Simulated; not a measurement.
## Pd(100) / 5 layers LiH / Cr(100) under bias

Wanted: I(V), the biased transmission and the potential profile of Pd(100) / 5 layers LiH / Cr(100).

Main program and level: unnamed code; plane-wave DFT, PBE+D3(BJ), PAW files; relaxation of a short slab with its lowest layers held; PAW set soft_1, in the first sound run; inputs show where later runs differ.

## 1. Starting point

The cell holds 18 atoms: 4 Pd, 5 H, 5 Li and 4 Cr. Its edges and angles: a = 2.751 Å, b = 2.751 Å, c = 37.886 Å, α = 90.0°, β = 90.0°, γ = 90.0°. It derives from LiH and Cr and Pd. Vacuum lies along c.

## 2. Relaxing the junction's middle

The distances at the junction aren't known in advance. A short slab of four layers a side finds them cheaply; its lowest layers are held. D3(BJ) dispersion is added in case the barrier binds weakly; it also acts between the metal's atoms, where it tends to overbind.

Input file input.yaml:

```yaml
crystal:
  lattice:
    - [2.7505039575, 0.0, 0.0]
    - [0.0, 2.7505039575, 0.0]
    - [0.0, 0.0, 37.8859308846]
  atoms:
    - { symbol: Pd, position: [0.5, 0.5, 0.1583701353] }
    - { symbol: Pd, position: [0.0, 0.0, 0.2097058147] }
    - { symbol: Pd, position: [0.5, 0.5, 0.261041494] }
    - { symbol: Pd, position: [0.0, 0.0, 0.3123771734] }
    - { symbol: H, position: [0.0, 0.0, 0.3631942428] }
    - { symbol: Li, position: [0.5, 0.5, 0.3631942428] }
    - { symbol: H, position: [0.5, 0.5, 0.4197560828] }
    - { symbol: Li, position: [0.0, 0.0, 0.4197560828] }
    - { symbol: H, position: [0.0, 0.0, 0.4763179229] }
    - { symbol: Li, position: [0.5, 0.5, 0.4763179229] }
    - { symbol: H, position: [0.5, 0.5, 0.532879763] }
    - { symbol: Li, position: [0.0, 0.0, 0.532879763] }
    - { symbol: H, position: [0.0, 0.0, 0.5894416031] }
    - { symbol: Li, position: [0.5, 0.5, 0.5894416031] }
    - { symbol: Cr, position: [0.0, 0.0, 0.6369200545] }
    - { symbol: Cr, position: [0.5, 0.5, 0.6787616354] }
    - { symbol: Cr, position: [0.0, 0.0, 0.7206032162] }
    - { symbol: Cr, position: [0.5, 0.5, 0.7624447971] }
kpoints:
  mp_grid: { grid: [9, 9, 1] }
hamiltonian:
  xc: pbe
  dispersion: d3bj
  pseudopotentials: { kind: paw, paw: { folder: soft_1 } }
scf:
  occupations: { method: fermi_dirac, width: 0.1 }
relax:
  f_tol: 0.03
  max_steps: 80
  constraints: [{ sites: [0, 1] }]
output:
  write_potential: true
  write_density: true
  volumetric_format: npy
```

Started as:

```
dft run input.yaml --threads 4 --pin off --max-ram 15360MiB --backend cpu --events-out ev --progress --plain --runs-dir out
```

Numbers of over 12 decimals in the logs are rounded to 6 here.

The program printed:

```text
Engine: dft, aarch64-unknown-linux-gnu
Pseudopotentials: kind: paw
Pseudopotential: Pd, paw, valence charge 18, recommended cutoff 420 eV (normal), soft_1/Pd.paw
Pseudopotential: H, paw, valence charge 1, recommended cutoff 420 eV (normal), soft_1/H.paw
Pseudopotential: Li, paw, valence charge 3, recommended cutoff 420 eV (normal), soft_1/Li.paw
Pseudopotential: Cr, paw, valence charge 14, recommended cutoff 420 eV (normal), soft_1/Cr.paw
Functional definition: PBE
  parameter kappa = 0.804
  parameter beta = 0.066725
  exchange = pbe_x(kappa = kappa, mu = beta*pi^2/3)
  correlation = pbe_c(beta = beta)
Crystal: 18 atoms, lattice volume = 286.617 Å³
Basis set: ecut = 420 eV, 5707 PW (Γ), exchange–correlation on 40×40×512 points (8 copies of the dense FFT grid, shifted against one another)
Bands: 92, of which v1, the nominal top of the filled ones, is band 74 counted from 1 (73 counted from 0)
Symmetry: 8 space group operations
Space group: P4mm (ITA 99), of the structure as read, at distance tolerance 6.6e-5 Å
k-points: 15 of 81
Non-local potential: Pd, projectors of the file, l = 0: 2, l = 1: 2, l = 2: 2, l = 3: 1
Non-local potential: H, projectors of the file, l = 0: 2, l = 1: 1
Non-local potential: Li, projectors of the file, l = 0: 3, l = 1: 2, l = 2: 1
Non-local potential: Cr, projectors of the file, l = 0: 3, l = 1: 2, l = 2: 3, l = 3: 1
PAW form: soft (Blöchl's): semilocal exchange-correlation on the pseudo side does not see the compensation charge
PAW one-centre angular grid: Pd, 590 points (default); XC on 64 Gauss nodes
PAW one-centre angular grid: H, 110 points (default); XC on 64 Gauss nodes
PAW one-centre angular grid: Li, 110 points (default); XC on 96 Gauss nodes
PAW one-centre angular grid: Cr, 590 points (default); XC on 64 Gauss nodes
Initial density: superposition of atomic densities (neutral atoms: chi_scale 0, normalization atom)
Initial wavefunctions: pseudopotential atomic-orbital guess
Functional: x = pbe(κ = 0.804, μ = 0.219515), c = pbe(β = 0.066725)
SCF iter   1: F=—  HF=-42554.582865 eV  |F-HF|=—  |Δ(HF+E_count)|=         —  Δρ=2.79e-1  dr2=1.19e4  ethr=3.10e-3  ⟨swp⟩=10.1  Hψ=6482  notcnv=0
preconditioner: auto → LDOS  [metal: Δε(μ)=0.013 eV  Ē_g=4.710 eV  σ=0.100 eV  W_gap=0.03  n_scr=72 (ndim 8)  ℏωp=18.9 eV  f_vac=0.313  D(μ)=16.49/eV (n_scr^D=146)  β→1.0]
SCF iter   2: F=—  HF=-42544.117966 eV  |F-HF|=—  |Δ(HF+E_count)|=    1.05e1  Δρ=2.27e-1  dr2=3.34e2  ethr=3.10e-3  ⟨swp⟩=4.5  Hψ=3944  notcnv=0
SCF iter   3: F=—  HF=-42511.991026 eV  |F-HF|=—  |Δ(HF+E_count)|=    3.21e1  Δρ=5.37e-2  dr2=1.60e2  ethr=3.10e-3  ⟨swp⟩=3.9  Hψ=3789  notcnv=0  defer=7
SCF iter   4: F=—  HF=-42511.736036 eV  |F-HF|=—  |Δ(HF+E_count)|=   2.55e-1  Δρ=2.64e-2  dr2=3.20e1  ethr=3.10e-3  ⟨swp⟩=2.9  Hψ=2446  notcnv=0  defer=14
SCF iter   5: F=—  HF=-42511.065665 eV  |F-HF|=—  |Δ(HF+E_count)|=   6.70e-1  Δρ=1.57e-2  dr2=3.08e0  ethr=3.10e-3  ⟨swp⟩=3.1  Hψ=2328  notcnv=0  defer=14
SCF iter   6: F=—  HF=-42511.029075 eV  |F-HF|=—  |Δ(HF+E_count)|=   3.66e-2  Δρ=7.22e-3  dr2=1.71e0  ethr=2.08e-3  ⟨swp⟩=2.7  Hψ=1779  notcnv=0  defer=13
SCF iter   7: F=—  HF=-42510.961755 eV  |F-HF|=—  |Δ(HF+E_count)|=   6.73e-2  Δρ=4.72e-3  dr2=3.97e-1  ethr=1.16e-3  ⟨swp⟩=2.7  Hψ=1807  notcnv=0  defer=12
SCF iter   8: F=—  HF=-42510.938591 eV  |F-HF|=—  |Δ(HF+E_count)|=   2.32e-2  Δρ=2.90e-3  dr2=1.44e-1  ethr=2.68e-4  ⟨swp⟩=2.6  Hψ=1859  notcnv=0  defer=13
SCF iter   9: F=—  HF=-42510.928641 eV  |F-HF|=—  |Δ(HF+E_count)|=   9.95e-3  Δρ=1.46e-3  dr2=1.46e-2  ethr=9.75e-5  ⟨swp⟩=2.3  Hψ=2010  notcnv=0  defer=12
SCF iter  10: F=—  HF=-42510.928023 eV  |F-HF|=—  |Δ(HF+E_count)|=   6.18e-4  Δρ=6.52e-4  dr2=6.69e-3  ethr=9.86e-6  ⟨swp⟩=2.1  Hψ=1955  notcnv=0  defer=12
SCF iter  11: F=—  HF=-42510.927798 eV  |F-HF|=—  |Δ(HF+E_count)|=   2.25e-4  Δρ=2.54e-4  dr2=2.16e-3  ethr=4.52e-6  ⟨swp⟩=1.6  Hψ=1425  notcnv=0  defer=12
SCF iter  12: F=—  HF=-42510.927643 eV  |F-HF|=—  |Δ(HF+E_count)|=   1.55e-4  Δρ=1.25e-4  dr2=3.53e-4  ethr=1.46e-6  ⟨swp⟩=1.8  Hψ=1546  notcnv=0  defer=12
SCF iter  13: F=—  HF=-42510.927609 eV  |F-HF|=—  |Δ(HF+E_count)|=   3.45e-5  Δρ=5.06e-5  dr2=5.77e-5  ethr=2.38e-7  ⟨swp⟩=2.0  Hψ=1901  notcnv=0  defer=12
SCF iter  14: F=-42510.927601 eV  HF=-42510.927608 eV  |F-HF|=6.78e-6  |Δ(HF+E_count)|=   1.02e-6  Δρ=2.83e-5  dr2=7.54e-6  ethr=1.52e-8  ⟨swp⟩=11.5  Hψ=11689  notcnv=0
SCF 1 converged in 14 iterations: F = -42510.927601 eV  dr2 = 7.54e-6
  Residual-converged pass: ⟨swp⟩=1.0  Hψ=1440  notcnv=0  max |occ|·‖R‖ = 7.0e-9 eV (tolerance 1.0e-8 eV)  dr2=7.54e-6  dr2_onsite=1.75e-7  max |Δocc| = 4.4e-11
  greatest PAW one-centre occupation: 1.000 electrons in one spin orbital (limit 2), on the Cr atom at site 16 (counted from 0), in its partial waves of l = 0
relax step   1: F+E_penalty+E_count = -42510.92760118 eV  Δ(F+E_penalty+E_count) = +0.000e0 eV  max|allowed force component| = 1.531e0 eV/Å  Δτ_max = 0.0000 Å  (14 SCF iters, dr2 threshold 2.25e-5 eV, accepted)
Initial density: handed on by an earlier stage of this run
Initial wavefunctions: those handed on with the density
SCF iter   1: F=—  HF=-42511.717858 eV  |F-HF|=—  |Δ(HF+E_count)|=         —  Δρ=3.93e-2  dr2=1.41e1  ethr=3.10e-3  ⟨swp⟩=5.0  Hψ=3570  notcnv=0  defer=4
preconditioner: auto → LDOS  [metal: Δε(μ)=0.005 eV  Ē_g=4.684 eV  σ=0.100 eV  W_gap=0.01  n_scr=72 (ndim 8)  ℏωp=18.9 eV  f_vac=0.317  D(μ)=15.24/eV (n_scr^D=136)  β→1.0]
SCF iter   2: F=—  HF=-42511.399414 eV  |F-HF|=—  |Δ(HF+E_count)|=   3.18e-1  Δρ=1.07e-2  dr2=4.25e-1  ethr=3.10e-3  ⟨swp⟩=2.0  Hψ=1767  notcnv=0  defer=11
SCF iter   3: F=—  HF=-42511.375066 eV  |F-HF|=—  |Δ(HF+E_count)|=   2.43e-2  Δρ=5.19e-3  dr2=1.55e-1  ethr=2.87e-4  ⟨swp⟩=2.0  Hψ=2256  notcnv=0  defer=12
SCF iter   4: F=—  HF=-42511.366628 eV  |F-HF|=—  |Δ(HF+E_count)|=   8.44e-3  Δρ=1.04e-3  dr2=2.34e-2  ethr=1.04e-4  ⟨swp⟩=2.0  Hψ=1822  notcnv=0  defer=12
SCF iter   5: F=—  HF=-42511.366719 eV  |F-HF|=—  |Δ(HF+E_count)|=   9.09e-5  Δρ=6.46e-4  dr2=1.16e-2  ethr=1.58e-5  ⟨swp⟩=1.7  Hψ=1409  notcnv=0  defer=12
SCF iter   6: F=—  HF=-42511.366843 eV  |F-HF|=—  |Δ(HF+E_count)|=   1.24e-4  Δρ=6.44e-4  dr2=3.50e-3  ethr=7.84e-6  ⟨swp⟩=2.0  Hψ=1472  notcnv=0  defer=12
SCF iter   7: F=—  HF=-42511.366669 eV  |F-HF|=—  |Δ(HF+E_count)|=   1.74e-4  Δρ=1.00e-4  dr2=6.22e-5  ethr=2.36e-6  ⟨swp⟩=2.0  Hψ=1827  notcnv=0  defer=12
SCF iter   8: F=-42511.366609 eV  HF=-42511.366676 eV  |F-HF|=6.70e-5  |Δ(HF+E_count)|=   6.88e-6  Δρ=5.33e-5  dr2=7.38e-5  ethr=4.21e-8  ⟨swp⟩=11.5  Hψ=12213  notcnv=0
SCF 2 converged in 8 iterations: F = -42511.366609 eV  dr2 = 7.38e-5
[...]
relax step   4: F+E_penalty+E_count = -42511.61236516 eV  Δ(F+E_penalty+E_count) = -7.689e-2 eV  max|allowed force component| = 1.850e-1 eV/Å  Δτ_max = 0.2000 Å  (8 SCF iters, dr2 threshold 1.00e-4 eV, accepted)
relax step   5: F+E_penalty+E_count = -42511.65963349 eV  Δ(F+E_penalty+E_count) = -4.727e-2 eV  max|allowed force component| = 7.114e-2 eV/Å  Δτ_max = 0.1944 Å  (10 SCF iters, dr2 threshold 2.25e-6 eV, accepted)
relax step   6: F+E_penalty+E_count = -42511.70049997 eV  Δ(F+E_penalty+E_count) = -4.087e-2 eV  max|allowed force component| = 9.497e-2 eV/Å  Δτ_max = 0.1950 Å  (12 SCF iters, accepted)
relax step   7: F+E_penalty+E_count = -42511.73402963 eV  Δ(F+E_penalty+E_count) = -3.353e-2 eV  max|allowed force component| = 1.114e-1 eV/Å  Δτ_max = 0.1927 Å  (11 SCF iters, dr2 threshold 1.33e-6 eV, accepted)
relax step   8: F+E_penalty+E_count = -42511.76125348 eV  Δ(F+E_penalty+E_count) = -2.722e-2 eV  max|allowed force component| = 8.206e-2 eV/Å  Δτ_max = 0.1927 Å  (9 SCF iters, dr2 threshold 1.24e-5 eV, accepted)
relax step   9: F+E_penalty+E_count = -42511.77717874 eV  Δ(F+E_penalty+E_count) = -1.593e-2 eV  max|allowed force component| = 8.071e-2 eV/Å  Δτ_max = 0.1935 Å  (10 SCF iters, dr2 threshold 3.66e-6 eV, accepted)
relax step  10: F+E_penalty+E_count = -42511.77850235 eV  Δ(F+E_penalty+E_count) = -1.324e-3 eV  max|allowed force component| = 7.130e-2 eV/Å  Δτ_max = 0.1303 Å  (9 SCF iters, dr2 threshold 3.54e-6 eV, accepted)
relax step  11: F+E_penalty+E_count = -42511.78037328 eV  Δ(F+E_penalty+E_count) = -1.871e-3 eV  max|allowed force component| = 4.383e-2 eV/Å  Δτ_max = 0.0375 Å  (8 SCF iters, dr2 threshold 3.97e-6 eV, accepted)
SCF iter   1: F=—  HF=-42511.781550 eV  |F-HF|=—  |Δ(HF+E_count)|=         —  Δρ=2.34e-3  dr2=1.02e-1  ethr=3.79e-4  ⟨swp⟩=2.7  Hψ=2068  notcnv=0  defer=20
preconditioner: auto → LDOS  [metal: Δε(μ)=0.021 eV  Ē_g=4.981 eV  σ=0.100 eV  W_gap=0.05  n_scr=72 (ndim 8)  ℏωp=18.9 eV  f_vac=0.354  D(μ)=14.96/eV (n_scr^D=136)  β→1.0]
SCF iter   2: F=—  HF=-42511.780699 eV  |F-HF|=—  |Δ(HF+E_count)|=   8.51e-4  Δρ=1.01e-3  dr2=4.44e-3  ethr=6.87e-5  ⟨swp⟩=1.2  Hψ=1595  notcnv=0  defer=20
SCF iter   3: F=—  HF=-42511.780650 eV  |F-HF|=—  |Δ(HF+E_count)|=   4.94e-5  Δρ=8.50e-4  dr2=2.86e-3  ethr=3.00e-6  ⟨swp⟩=2.0  Hψ=1973  notcnv=0  defer=20
SCF iter   4: F=—  HF=-42511.780458 eV  |F-HF|=—  |Δ(HF+E_count)|=   1.92e-4  Δρ=1.66e-4  dr2=1.10e-4  ethr=1.93e-6  ⟨swp⟩=1.8  Hψ=1476  notcnv=0  defer=20
SCF iter   5: F=—  HF=-42511.780432 eV  |F-HF|=—  |Δ(HF+E_count)|=   2.59e-5  Δρ=3.77e-5  dr2=1.00e-5  ethr=7.42e-8  ⟨swp⟩=2.0  Hψ=1839  notcnv=0  defer=20
SCF iter   6: F=—  HF=-42511.780514 eV  |F-HF|=—  |Δ(HF+E_count)|=   8.22e-5  Δρ=2.01e-5  dr2=1.82e-6  ethr=6.76e-9  ⟨swp⟩=2.8  Hψ=2258  notcnv=0  defer=20
SCF iter   7: F=—  HF=-42511.780515 eV  |F-HF|=—  |Δ(HF+E_count)|=   8.48e-7  Δρ=8.02e-6  dr2=4.64e-7  ethr=1.23e-9  ⟨swp⟩=2.0  Hψ=1853  notcnv=0  defer=20
SCF iter   8: F=—  HF=-42511.780515 eV  |F-HF|=—  |Δ(HF+E_count)|=   1.27e-7  Δρ=3.76e-6  dr2=1.01e-7  ethr=3.13e-10  ⟨swp⟩=2.0  Hψ=1858  notcnv=0  defer=20
SCF iter   9: F=-42511.780515 eV  HF=-42511.780515 eV  |F-HF|=2.95e-8  |Δ(HF+E_count)|=   2.35e-8  Δρ=1.48e-6  dr2=1.11e-8  ethr=6.76e-11  ⟨swp⟩=9.4  Hψ=8817  notcnv=0
SCF 12 converged in 9 iterations: F = -42511.780515 eV  dr2 = 1.11e-8
relax step  12: F+E_penalty+E_count = -42511.78051548 eV  Δ(F+E_penalty+E_count) = -1.422e-4 eV  max|allowed force component| = 4.087e-3 eV/Å  Δτ_max = 0.0086 Å  (9 SCF iters, accepted)
NSCF: frozen V_eff on 15 k-points
the band table was solved once a step of the walk had ended and its energy, with any forces and stress, was formed, with the checks that follow a solve (6221 applications of the Hamiltonian). They found nothing against the state; the energy, forces and stress were not computed again (output.eigenvalues in the input reference)
WARN: The input density's exchange-correlation potential varies sharply where the density is thin. Do not read a vacuum level from v_tot or v_xc, or from such a field of the output density. On a cell that repeats whose density bears no net charge and no dipole along the vacuum's axis use v_es (v_loc + v_h of the components); under efield.dipole_correction with no amplitude use v_es + v_field, which holds any external [...]
SCF converged after 9 iterations
Free energy (F): -42511.780515 eV
Harris-Foulkes:  -42511.780515 eV  (|F-HF|=2.95e-8)
Internal energy: -42511.307285 eV  (E = F + TS)
E sigma→0 (E₀):  -42511.543900 eV
Entropy (-TS):   -0.473230 eV (-26.291 meV/atom)
Fermi energy:    6.303011 eV
--- Per-component energies (eV) ---
  E_band       = -3187.083954
  E_kinetic    = 3173.370144
  E_local      = -195407.815558  (includes V_loc(G=0)·N_el)
  E_nonlocal   = 1561.855953
  E_hartree    = 95892.678901
  E_xc         = -1112.016383
  E_vxc        = -1412.845563  (∫ρ·V_xc dr)
  E_paw        = -20247.168748  (= ΣΔE_a)
  E_vpaw       = -2887.008392  (= ΣTr[D̂ρ^β])
  E_aug_tail   = 0.000510  (compensation charges beyond the density's cutoff)
  E_ewald      = 73633.525142
  E_disp       = -5.737246  (pairwise vdW)
  E_smearing   = -0.473230  (= −TS)
  E_closure    = 0.000000  (closes the sum)
  Σ components = -42511.780515   (vs F -42511.780515, Δ=0.00e0)
--- Forces (eV/Å), atoms counted from 1 ---
  atom   1  Pd    -0.00000000     0.00000000    -0.02145866
  atom   2  Pd    -0.00000000     0.00000000     0.02353976
  atom   3  Pd    -0.00000000     0.00000000    -0.00069500
  atom   4  Pd    -0.00000000     0.00000000     0.00031451
  atom   5  H     -0.00000000     0.00000000    -0.00079750
  atom   6  Li     0.00000000     0.00000000    -0.00031224
  atom   7  H     -0.00000000     0.00000000     0.00103674
  atom   8  Li     0.00000000     0.00000000    -0.00166261
  atom   9  H     -0.00000000     0.00000000     0.00003498
  atom  10  Li     0.00000000     0.00000000    -0.00015216
  atom  11  H     -0.00000000     0.00000000     0.00067180
  atom  12  Li    -0.00000000     0.00000000     0.00029730
  atom  13  H     -0.00000000     0.00000000    -0.00083647
  atom  14  Li    -0.00000000     0.00000000     0.00080219
  atom  15  Cr    -0.00000000     0.00000000    -0.00408721
  atom  16  Cr    -0.00000000     0.00000000     0.00199914
  atom  17  Cr     0.00000000     0.00000000    -0.00120600
  atom  18  Cr     0.00000000     0.00000000     0.00253186
  max |Σ_I F_I| component: 2.04e-5 eV/Å
--- Band table (eV; the first three rows and the last of 15) ---
  k-point 0: bands = [... 70 lower, 6.0298, 6.0815, 6.0892, 6.2002, 6.2002, 6.2701, 6.3196, 6.3196, ... 14 higher]
  k-point 1: bands = [... 70 lower, 5.7611, 5.8951, 6.1570, 6.2253, 6.3201, 6.3766, 6.3796, 6.4680, ... 14 higher]
  k-point 2: bands = [... 70 lower, 5.6406, 5.7882, 6.0819, 6.1039, 6.1052, 6.1590, 6.3524, 6.9000, ... 14 higher]
  k-point 14: bands = [... 70 lower, 6.7569, 6.7807, 6.7898, 6.8743, 7.4385, 7.6221, 7.7536, 7.9655, ... 14 higher]
--- Relaxed structure (12 steps of the walk, 12 accepted, 0 SCFs on fresh bases) ---
  F+E_penalty+E_count = -42511.78051548 eV   max|allowed force component| = 4.087e-3 eV/Å
  atoms:
    - { symbol: Pd, position: [0.5, 0.5, 0.158370] }
    - { symbol: Pd, position: [0.0, 0.0, 0.2097058147] }
    - { symbol: Pd, position: [0.5, 0.5, 0.261516] }
    - { symbol: Pd, position: [0, 0.0, 0.314439] }
    - { symbol: H, position: [0, 0.0, 0.359774] }
    - { symbol: Li, position: [0.5, 0.5, 0.358924] }
    - { symbol: H, position: [0.5, 0.5, 0.410688] }
    - { symbol: Li, position: [0, 0.0, 0.411081] }
    - { symbol: H, position: [0, 0.0, 0.462087] }
    - { symbol: Li, position: [0.5, 0.5, 0.461666] }
    - { symbol: H, position: [0.5, 0.5, 0.513119] }
    - { symbol: Li, position: [0, 0.0, 0.512563] }
    - { symbol: H, position: [0, 0.0, 0.563989] }
    - { symbol: Li, position: [0.5, 0.5, 0.563317] }
    - { symbol: Cr, position: [0, 0.0, 0.611585] }
    - { symbol: Cr, position: [0.5, 0.5, 0.645100] }
    - { symbol: Cr, position: [0, 0.0, 0.686370] }
    - { symbol: Cr, position: [0.5, 0.5, 0.720277] }
```

Wall time 3 min (4 threads of Arm Neoverse V1, shared host); peak memory 1 GiB; 12 min of CPU time.

This run has no spin polarisation, although Cr can carry a moment.

The steps of the relaxation:

| step | energy less that of the first step (eV) | largest force component (eV/Å) |
| --- | --- | --- |
| 1 | 0.0000 | 1.5311 |
| 2 | -0.4390 | 0.9702 |
| 3 | -0.6079 | 0.7216 |
| 4 | -0.6848 | 0.1850 |
| 5 | -0.7320 | 0.0711 |
| 6 | -0.7729 | 0.0950 |
| 7 | -0.8064 | 0.1114 |
| 8 | -0.8337 | 0.0821 |
| 9 | -0.8496 | 0.0807 |
| 10 | -0.8509 | 0.0713 |
| 11 | -0.8528 | 0.0438 |
| 12 | -0.8529 | 0.0041 |

The run keeps the 8 symmetry operations that it works with, so distortions that break them were not tested.

The atoms that moved most (Å):

| atom | dx | dy | dz | length |
| --- | --- | --- | --- | --- |
| Cr18 | 0.000 | 0.000 | -1.598 | 1.598 |
| Cr17 | 0.000 | 0.000 | -1.297 | 1.297 |
| Cr16 | 0.000 | 0.000 | -1.275 | 1.275 |
| Li14 | 0.000 | 0.000 | -0.990 | 0.990 |
| H13 | 0.000 | 0.000 | -0.964 | 0.964 |
| Cr15 | 0.000 | 0.000 | -0.960 | 0.960 |
| Li12 | 0.000 | 0.000 | -0.770 | 0.770 |
| H11 | 0.000 | 0.000 | -0.749 | 0.749 |

This step gave:

```
free energy             : -42511.7805 eV
energy at zero smearing : -42511.5439 eV
Fermi energy            : 6.303 eV
```

One spacing between layers goes from 1.59 Å at the start to 1.27 Å. The largest force component on a free atom ends at 0.0041 eV/Å, under the tolerance of 0.03, after 12 steps.

(Continued in part 2 of 2.)

[Logs are printed without paths, hosts, clocks, repeated set-up lines and the standing remarks that a program may print on its own settings, such as how far it seeks lower states.]

[Hosts, paths, dates, database ids (printed as entryN), source tags and the programs' standing remarks are cut or masked in the printed files.]
